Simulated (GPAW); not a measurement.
# 1T-TaSSe monolayer: dipole along the normal against field, fitted and tested on a withheld row

System: 1T-TaSSe monolayer, 1 Se, 1 Ta and 1 S in the cell. Cell as run: a = 3.441, b = 3.441, c = 19.186 Å, angles 90.0, 90.0, 120.0°, 3 atoms. From the study “1T-TaSSe monolayer in an electric field”.

Method: GPAW, PAW setups; layer in a repeated cell with vacuum, relaxation of atoms and in-plane cell; induced dipole against applied field (GPAW 26.7.0). Settings shared by all rows: cutoff 400 eV. The relaxation of atoms and cell ran in a fully periodic cell without the dipole layer, so the atoms of this polar layer felt a small spurious field. The cell holds an odd number of electrons, so without spin polarisation it must come out metallic and without a moment, whatever its true state. The layer's cell and atoms come from the relaxation; spin-orbit coupling and temperature are left out.

Results; the value marked ? is withheld:

| field (V/Å) | dipole along the normal (e·Å) |
| --- | --- |
| -0.2 | -0.0805 |
| -0.1 | -0.0510 |
| -0.05 | -0.0362 |
| 0 | -0.0214 |
| 0.05 | -0.0067 |
| 0.1 | ? |
| 0.2 | 0.0377 |
| 0.3 | 0.0673 |

Q: What dipole along the normal should the row at field = 0.1 V/Å hold? Fit a suitable law to the other rows.

**Law.** In a weak field the induced dipole is proportional to the field, so the points should lie on a straight line whose intercept is the permanent dipole. In symbols, p = c0 + c1 F, with dipole along the normal in e·Å.

**Fit.** Least squares on 7 rows: the means are 0.0285714 for F and -0.0129714 for the value; the sums about the means are Sxx = 0.179286 and Sxy = 0.0529993. So c1 = Sxy/Sxx = 0.295614 and c0 = -0.0129714 − c1 × 0.0285714 = -0.021418.

| field (V/Å) | computed | fit | computed − fit |
| --- | --- | --- | --- |
| -0.2 | -0.0805 | -0.08054 | 0.00004 |
| -0.1 | -0.0510 | -0.05098 | -0.00002 |
| -0.05 | -0.0362 | -0.03620 | 0.00000 |
| 0 | -0.0214 | -0.02142 | 0.00002 |
| 0.05 | -0.0067 | -0.00664 | -0.00006 |
| 0.2 | 0.0377 | 0.03770 | 0.00000 |
| 0.3 | 0.0673 | 0.06727 | 0.00003 |

The slope, 0.296 e Å²/V, is the response of the cell; times 14.40 eV Å it is a polarisability volume α of 4.26 Å³. Over the cell's area of 10.26 Å², 4πα/A = 5.22 Å, which in a slab model is d (1 − 1/ε).

**Prediction.** At field = 0.1 V/Å the law predicts 0.00814 e·Å. The computed value is 0.0081 e·Å, within one unit of its last digit of the prediction. The row lies between fitted rows, so this is an interpolation. The miss is of the size of the rounding of the printed values.

Wall times in the study that this comes from, which may hold more runs than are used here (GPAW, whole script, PBE, TaSeS, 3 atoms, k-mesh 9×9, cutoff 400 eV): 8 runs, 18 to 62 s each, on 1 thread of Arm Neoverse V1, shared host.

[Hosts, paths, dates, database ids (printed as entryN), source tags and the programs' standing remarks are cut or masked in the printed files.]
